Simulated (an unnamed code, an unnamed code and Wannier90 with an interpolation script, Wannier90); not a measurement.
# CdSe (Cadmoselite): what limits a Wannier interpolation of GW

Aim: vary the Wannier model and the GW settings for CdSe (Cadmoselite) and see what the interpolated bands lose.

Method: maximally localised Wannier functions from the overlaps of r2SCAN states (plane waves, PAW), in Wannier90 4.0.3.

The database entry behind the starting cell differs from later determinations by our own check (inner coordinate of an old entry), so it need not match the best structure at ambient conditions.

**1. The structure**

The structure is hexagonal, space group P6_3mc (No. 186). Conventional cell: a = 4.300 Å, b = 4.300 Å, c = 7.020 Å, α = 90.00°, β = 90.00°, γ = 120.00°. Nearest to Cd lie 4 Se at 2.61 to 2.70 Å. Nearest to Se lie 4 Cd at 2.61 to 2.70 Å. Farther neighbours and most contacts between anions are not listed.

The cell and positions come from the Crystallography Open Database and are kept as given unless a step says otherwise.

**2. Wannier model on 12×12×8, by Wannier90**

Input file w.win:

```
num_iter = 1200
conv_tol = 1.0e-8
conv_window = 5
dis_num_iter = 4000
dis_conv_tol = 1.0e-8
dis_mix_ratio = 0.7
write_hr = true
use_ws_distance = false
num_print_cycles = 50
! dft wannier90 interface
! projections by site (counted from 0) and shell: 0 5S, 1 5S, 2 4P, 3 4P
! states of the run's bands (counted from 1): 1-44
num_bands = 44
num_wann  = 8
dis_win_min = 2.7
dis_win_max = 14.52
dis_froz_min = 2.7
dis_froz_max = 9.78
guiding_centres = true

begin unit_cell_cart
Ang
        4.300000002151735                      0.0                      0.0
      -2.1500000010758673        3.723909238136543                      0.0
                      0.0                      0.0                     7.02
end unit_cell_cart

begin atoms_frac
Cd        0.3333333333333333       0.6666666666666666                      0.0
Cd        0.6666666666666666       0.3333333333333333                      0.5
Se        0.3333333333333333       0.6666666666666666                    0.385
Se        0.6666666666666666       0.3333333333333333                    0.885
end atoms_frac

mp_grid = 12 12 8

[... the mesh's points ...]
```

The run is started by

```
> OMP_NUM_THREADS=1 mpirun -n 8 wannier90.x w > wannier90.x.log
```

Output:

```text
TEM
                                    ------

                              Lattice Vectors (Ang)
                    a_1     4.300000   0.000000   0.000000
                    a_2    -2.150000   3.723909   0.000000
                    a_3     0.000000   0.000000   7.020000

                   Unit Cell Volume:     112.40992  (Ang^3)

                        Reciprocal-Space Vectors (Ang^-1)
                    b_1     1.461206   0.843628  -0.000000
                    b_2     0.000000   1.687255   0.000000
                    b_3     0.000000  -0.000000   0.895041

 *----------------------------------------------------------------------------*
 |   Site       Fractional Coordinate          Cartesian Coordinate (Ang)     |
 +----------------------------------------------------------------------------+
 | cd   1   0.33333   0.66667   0.00000   |    0.00000   2.48261   0.00000    |
 | cd   2   0.66667   0.33333   0.50000   |    2.15000   1.24130   3.51000    |
 | se   1   0.33333   0.66667   0.38500   |    0.00000   2.48261   2.70270    |
 | se   2   0.66667   0.33333   0.88500   |    2.15000   1.24130   6.21270    |
 *----------------------------------------------------------------------------*
                                ------------
                                K-POINT GRID
                                ------------

             Grid size = 12 x 12 x  8      Total points = 1152

 *---------------------------------- MAIN ------------------------------------*
 |  Number of Wannier Functions               :                 8             |
 |  Number of Objective Wannier Functions     :                 8             |
 |  Number of input Bloch states              :                44             |
 |  Output verbosity (1=low, 5=high)          :                 1             |
 |  Timing Level (1=low, 5=high)              :                 1             |
 |  Optimisation (0=memory, 3=speed)          :                 3             |
 |  Length Unit                               :               Ang             |
 |  Post-processing setup (write *.nnkp)      :                 F             |
 |  Using Gamma-only branch of algorithms     :                 F             |
 *----------------------------------------------------------------------------*
 *------------------------------- WANNIERISE ---------------------------------*
 |  Total number of iterations                :              1200             |
 |  Number of CG steps before reset           :                 5             |
 |  Trial step length for line search         :             2.000             |
 |  Convergence tolerence                     :         0.100E-07             |
 |  Convergence window                        :                 5             |
 |  Iterations between writing output         :                50             |
[...]
Cycle:      1
[...]
Sum of centres and spreads (  8.600000, 14.895637, 30.496402 )    27.26042510

      1    -0.827E-01     0.1705079240       27.2604251041       2.51  <-- CONV
        O_D=      0.1507119 O_OD=      1.1592656 O_TOT=     27.2604251 <-- SPRD

[... cut ...]
<-- DLTA
 ------------------------------------------------------------------------------
 Cycle:    650
[...]
Sum of centres and spreads (  8.600000, 14.895637, 30.497098 )    27.12087930

    650    -0.144E-05     0.0008851138       27.1208793023      13.36  <-- CONV
        O_D=      0.1418137 O_OD=      1.0286180 O_TOT=     27.1208793 <-- SPRD
 Delta: O_D= -0.7132245E-06 O_OD= -0.7298906E-06 O_TOT= -0.1443115E-05 <-- DLTA
[...]
Cycle:    700
[...]
Delta: O_D= -0.1392799E-05 O_OD=  0.3234993E-06 O_TOT= -0.1069299E-05 <-- DLTA
[...]
Delta: O_D= -0.2290723E-05 O_OD=  0.1476135E-05 O_TOT= -0.8145881E-06 <-- DLTA
[...]
Cycle:   1150
[...]
1150    -0.985E-06     0.0006548960       27.1203616015      21.73  <-- CONV
        O_D=      0.1408671 O_OD=      1.0290469 O_TOT=     27.1203616 <-- SPRD
 Delta: O_D= -0.3582996E-05 O_OD=  0.2597611E-05 O_TOT= -0.9853852E-06 <-- DLTA
[...]
Cycle:   1200
[...]
Sum of centres and spreads (  8.600000, 14.895637, 30.497110 )    27.12032098

   1200    -0.108E-05     0.0007189121       27.1203209813      22.58  <-- CONV
        O_D=      0.1407784 O_OD=      1.0290950 O_TOT=     27.1203210 <-- SPRD
 Delta: O_D= -0.4283764E-05 O_OD=  0.3206953E-05 O_TOT= -0.1076811E-05 <-- DLTA
 ------------------------------------------------------------------------------
 Final State
[...]
WF centre and spread    7  (  2.150000,  1.319698,  6.265728 )     2.99765803
  WF centre and spread    8  (  2.150000,  1.156540,  6.265311 )     2.99610657
  Sum of centres and spreads (  8.600000, 14.895637, 30.497110 )    27.12032098

         Spreads (Ang^2)       Omega I      =    25.950447606
        ================       Omega D      =     0.140778411
                               Omega OD     =     1.029094965
    Final Spread (Ang^2)       Omega Total  =    27.120320981
 ------------------------------------------------------------------------------

 Writing checkpoint file w.chk... done

 *---------------------------------------------------------------------------*
 |                               PLOTTING                                    |
 *---------------------------------------------------------------------------*

 *===========================================================================*
 |                             TIMING INFORMATION                            |
 *===========================================================================*
 |    Tag                                                Ncalls      Time (s)|
 |---------------------------------------------------------------------------|
 |kmesh: get                                        :         1         0.258|
 |overlap: read                                     :         1         9.640|
 |dis: main                                         :         1         2.575|
 |wann: main                                        :         1        20.097|
 |plot: main                                        :         1         0.129|
 *---------------------------------------------------------------------------*
 All done: wannier90 exiting
```

The job ended after 34 s (8 MPI ranks of Arm Neoverse V2, shared host).

The loop ended before it converged.

**3. Wannier model on 12×12×8, by Wannier90**

w.win: that of step 2 with these lines changed.

```diff
@@ -11,7 +11,7 @@
 ! projections by site (counted from 0) and shell: 0 5S, 1 5S, 2 4P, 3 4P
-! states of the run's bands (counted from 1): 1-44
-num_bands = 44
+! states of the run's bands (counted from 1): 1-46
+num_bands = 46
 num_wann  = 8
 dis_win_min = 2.7
-dis_win_max = 14.52
+dis_win_max = 16.66
 dis_froz_min = 2.7
```

Output:

```text
[banner, memory and clock lines left out]
TEM
                                    ------

                              Lattice Vectors (Ang)
                    a_1     4.300000   0.000000   0.000000
                    a_2    -2.150000   3.723909   0.000000
                    a_3     0.000000   0.000000   7.020000

                   Unit Cell Volume:     112.40992  (Ang^3)

                        Reciprocal-Space Vectors (Ang^-1)
                    b_1     1.461206   0.843628  -0.000000
                    b_2     0.000000   1.687255   0.000000
                    b_3     0.000000  -0.000000   0.895041

 *----------------------------------------------------------------------------*
 |   Site       Fractional Coordinate          Cartesian Coordinate (Ang)     |
 +----------------------------------------------------------------------------+
 | cd   1   0.33333   0.66667   0.00000   |    0.00000   2.48261   0.00000    |
 | cd   2   0.66667   0.33333   0.50000   |    2.15000   1.24130   3.51000    |
 | se   1   0.33333   0.66667   0.38500   |    0.00000   2.48261   2.70270    |
 | se   2   0.66667   0.33333   0.88500   |    2.15000   1.24130   6.21270    |
 *----------------------------------------------------------------------------*
                                ------------
                                K-POINT GRID
                                ------------

             Grid size = 12 x 12 x  8      Total points = 1152

 *---------------------------------- MAIN ------------------------------------*
 |  Number of Wannier Functions               :                 8             |
 |  Number of Objective Wannier Functions     :                 8             |
 |  Number of input Bloch states              :                46             |
[...]
Delta: O_D= -0.2213462E-05 O_OD=  0.9482497E-06 O_TOT= -0.1265212E-05 <-- DLTA
 Cycle:   1200
[...]
Sum of centres and spreads (  8.600000, 14.895637, 30.677679 )    23.95780412

   1200    -0.105E-05     0.0008244430       23.9578041161      35.71  <-- CONV
        O_D=      0.0393750 O_OD=      0.6221450 O_TOT=     23.9578041 <-- SPRD
 Delta: O_D= -0.2654396E-05 O_OD=  0.1608040E-05 O_TOT= -0.1046356E-05 <-- DLTA
 Final State
[...]
WF centre and spread    7  (  2.150000,  1.336347,  6.262481 )     2.84987230
  WF centre and spread    8  (  2.150000,  1.138170,  6.261815 )     2.84715114
  Sum of centres and spreads (  8.600000, 14.895637, 30.677679 )    23.95780412

         Spreads (Ang^2)       Omega I      =    23.296284128
        ================       Omega D      =     0.039374996
                               Omega OD     =     0.622144992
    Final Spread (Ang^2)       Omega Total  =    23.957804116

 Writing checkpoint file w.chk... done

 *---------------------------------------------------------------------------*
 |                               PLOTTING                                    |
 *---------------------------------------------------------------------------*

 *===========================================================================*
 |                             TIMING INFORMATION                            |
 *===========================================================================*
 |    Tag                                                Ncalls      Time (s)|
 |---------------------------------------------------------------------------|
 |kmesh: get                                        :         1         0.256|
 |overlap: read                                     :         1        10.493|
 |dis: main                                         :         1        14.168|
 |wann: main                                        :         1        21.644|
 |plot: main                                        :         1         0.126|
 *---------------------------------------------------------------------------*
 All done: wannier90 exiting
```

Wall time 48 s (8 MPI ranks).

Frozen up to 2.60 eV; above it the model need not follow the bands. Electronic bands along the path, in eV, zero at the valence-band top; v1 is the highest filled band, c1 the lowest empty one:

```
    point     v4     v3     v2     v1    c1    c2
        Γ  -0.72  -0.01   0.00   0.00  1.20  3.49
  halfway  -2.12  -1.36  -0.45  -0.43  3.15  4.73
        M  -2.59  -1.88  -1.25  -0.84  3.85  5.06
  halfway  -2.68  -2.17  -1.42  -1.33  4.51  5.31
        K  -3.12  -1.81  -1.81  -1.81  5.31  5.31
  halfway  -2.51  -1.70  -0.76  -0.57  3.59  4.92
        Γ  -0.72  -0.01   0.00   0.00  1.20  3.49
  halfway  -0.62  -0.62  -0.11  -0.11  2.15  3.53
        A  -0.37  -0.37  -0.37  -0.37  3.21  3.21
  halfway  -1.35  -1.35  -0.92  -0.92  4.33  4.33
        L  -1.40  -1.40  -1.30  -1.30  4.32  4.32
  halfway  -2.05  -2.05  -1.14  -1.14  4.61  4.61
        H  -2.53  -2.53  -1.07  -1.07  4.84  4.84
  halfway  -1.39  -1.39  -1.22  -1.22  4.51  4.51
        A  -0.37  -0.37  -0.37  -0.37  3.21  3.21
jump to L  -1.40  -1.40  -1.30  -1.30  4.32  4.32
  halfway  -2.11  -1.75  -1.07  -1.01  3.90  4.85
        M  -2.59  -1.88  -1.25  -0.84  3.85  5.06
jump to H  -2.53  -2.53  -1.07  -1.07  4.84  4.84
  halfway  -2.95  -2.04  -1.44  -1.44  5.08  5.08
        K  -3.12  -1.81  -1.81  -1.81  5.31  5.31
```

The same for Kohn-Sham, solved directly:

| point | v4 | v3 | v2 | v1 | c1 | c2 |
| --- | --- | --- | --- | --- | --- | --- |
| Γ | -0.72 | -0.01 | 0.00 | 0.00 | 1.20 | 2.60 |
| M | -2.59 | -1.88 | -1.25 | -0.84 | 3.69 | 3.70 |
| K | -3.12 | -1.81 | -1.81 | -1.81 | 4.66 | 5.30 |
| Γ | -0.72 | -0.01 | 0.00 | 0.00 | 1.20 | 2.60 |
| A | -0.37 | -0.37 | -0.37 | -0.37 | 2.81 | 2.81 |
| L | -1.40 | -1.40 | -1.30 | -1.30 | 3.40 | 3.40 |
| H | -2.53 | -2.53 | -1.07 | -1.07 | 4.29 | 4.29 |
| A | -0.37 | -0.37 | -0.37 | -0.37 | 2.81 | 2.81 |
| L | -1.40 | -1.40 | -1.30 | -1.30 | 3.40 | 3.40 |
| M | -2.59 | -1.88 | -1.25 | -0.84 | 3.69 | 3.70 |
| H | -2.53 | -2.53 | -1.07 | -1.07 | 4.29 | 4.29 |
| K | -3.12 | -1.81 | -1.81 | -1.81 | 4.66 | 5.30 |

The first set of electronic bands as a text plot (rows in eV, shown from -4.3 to 3.2 only):

```
    3.0 |                         +                     +
    2.7 |   +                    +
    2.4 |  +               +
    2.1 |                   +
    1.8 | +                     +
    1.5 |+                   + +
    1.2 |                     +
    0.9 |
    0.5 |
    0.2 |
   -0.1 |***               *******
   -0.4 |   **             * * * ****                 ***
   -0.7 |**  *****       ** *****   **               **     *
   -1.0 |  **  *  *     ** ***       ***    ******* **   *** *
   -1.3 | *     ****   **  **         ******       **    *  * *
   -1.7 |  *****   *****  **     *                 *     **    **
   -2.0 |   *   *** * *  *                  *     *       *** ***
   -2.3 |          *   **         *          **  *         * *
   -2.6 |    ******     ***        ***         **    ****   **
   -2.9 |    *     ** ** *        *                 *         **
   -3.2 |     *      *  *        *    *                         *
   -3.5 |      ** **   *               *           *
   -3.9 |    **  *  *******     *       **        *       ***  **
   -4.2 |****  *****       *****          ********       ******
         Γ      M    K        Γ   A       L    H       A|L M|H  K
```

The loop ended before it converged.

(Part 1 of 2 ends here.)

[Paths, hosts, dates, memory and timing lines, banners, echoed tables and standing remarks are left out of the program output.]

[Logs are printed without paths, hosts, clocks, repeated set-up lines and the standing remarks that a program may print on its own settings, such as how far it seeks lower states.]

[Runs of the session that timed out or met a known fault of the program may be left out.]

[Hosts, paths, dates, database ids (printed as entryN), source tags and the programs' standing remarks are cut or masked in the printed files.]
